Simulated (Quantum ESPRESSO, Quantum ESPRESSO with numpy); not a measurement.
Computed results, one entry a study.

```
! title: Carriers in Zn3CdTe4 (ordered alloy, x = 0.75, cubic ordering, run in its primitive cell, cell built by hand)
! method: DFT PBEsol, scalar-relativistic, plane waves, GBRV ultrasoft pseudopotentials
! program: Quantum ESPRESSO 7.5 and Quantum ESPRESSO with numpy post-processing
! settings of one run: cutoff 45 Ry, 4×4×4 k-mesh, fixed occupations, SCF threshold 1.00e-11 Ry
! cost: 6 runs, 21 min in all on 4 MPI ranks of Arm Neoverse V1, shared host (the runs of this entry)
! notes: The structure was built from a prototype and need not be the compound’s stable phase. The valence top is 3-fold degenerate, so holes have several branches whose masses depend on direction. Spin–orbit coupling, left out here, would split a branch off, which lowers the hole density of states and the p-type Seebeck coefficient. Semilocal functionals usually give gaps that are too small, and light masses that are too light along with them. Spin–orbit coupling is left out, which can shift and split bands of the heavier elements.
! gap: 1.021 eV, direct
! valence-band maximum: Γ
! conduction-band minimum: Γ
! electron masses (mₑ): 0.0773, 0.0773, 0.0773
! hole masses along [100], from the top branch down (mₑ): 0.495, 0.495, 0.0767
! hole masses along [111], from the top branch down (mₑ): 1.12, 1.12, 0.0654
! Seebeck coefficient at 300 K, p-type 1e19 cm⁻³ (x, y, z): 359, 359, 359 µV/K
CELL_PARAMETERS angstrom
6.17576 0.00000 0.00000
0.00000 6.17576 0.00000
0.00000 0.00000 6.17576
ATOMIC_POSITIONS crystal
Zn 0.00000 0.00000 0.50000
Zn 0.00000 0.50000 0.00000
Zn 0.50000 0.00000 0.00000
Cd 0.50000 0.50000 0.50000
Te 0.24033 0.24033 0.75967
Te 0.24033 0.75967 0.24033
Te 0.75967 0.24033 0.24033
Te 0.75967 0.75967 0.75967
```

[Launcher and loader lines and one remark on files are left out of these logs.]

[Logs are printed without paths, hosts, clocks, repeated set-up lines and the standing remarks that a program may print on its own settings, such as how far it seeks lower states.]

[Hosts, paths, dates, database ids (printed as entryN), source tags and the programs' standing remarks are cut or masked in the printed files.]
